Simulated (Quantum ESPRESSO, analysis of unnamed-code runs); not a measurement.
Computed results, one entry a study. Some values are withheld and marked by numbers in brackets.

### Si (Fd-3m):O_i (0), modes by finite differences (Quantum ESPRESSO)

The cell holds 65 atoms: 64 Si and 1 O. Its edges and angles: a = 10.788 Å, b = 10.788 Å, c = 10.788 Å, α = 90.0°, β = 90.0°, γ = 90.0°. It derives from Si. Nearest the centre at fractional (0.438, 0.438, 0.562): O65 at 0.43 Å, Si57 at 1.57 Å, Si16 at 1.58 Å, Si23 at 2.98 Å, Si27 at 2.99 Å, Si61 at 3.05 Å, Si12 at 3.06 Å, Si38 at 3.12 Å.

```yaml
method: Quantum ESPRESSO plane-wave DFT, LDA-PW92, PseudoDojo 0.4.1 SR LDA standard potentials; relaxation of all atoms of a defect supercell at fixed charge in a uniform background (and 2 further levels or steps)
program: Quantum ESPRESSO 7.5 and analysis of the unnamed code runs 0.2.0
settings_of_one_run: cutoff 1142.88 eV, 139 bands, potential files Si: Si.upf, O: O.upf, valence Si: 4.0, O: 6.0 e, potential kinds Si: nc, O: nc
cost: 31 runs, 60 min in all on 4 MPI ranks of Arm Neoverse V1, shared host (the runs of this entry)
notes: The program’s warnings: negative rho. Limits: harmonic modes at zero temperature, one cell at the zone centre, and LDA-PW92’s own bond lengths, which move frequencies by a few per cent; hydrogen in a bridge or a short hydrogen bond is strongly anharmonic, and modes on the outer displaced atoms depend on the cut.
atoms_displaced: 5
highest_modes: [1]
highest_mode_lies_on: O65, share 0.79
```

**Question.** What are the withheld values?

[1] highest modes (O_i (bond centre)): 1076, 602, 480 (2 modes), 395 cm⁻¹. The highest mode lies at 1076 cm⁻¹, with a share of 0.79 on O65.

[Logs are printed without paths, hosts, clocks, repeated set-up lines and the standing remarks that a program may print on its own settings, such as how far it seeks lower states.]

[Hosts, paths, dates, database ids (printed as entryN), source tags and the programs' standing remarks are cut or masked in the printed files.]
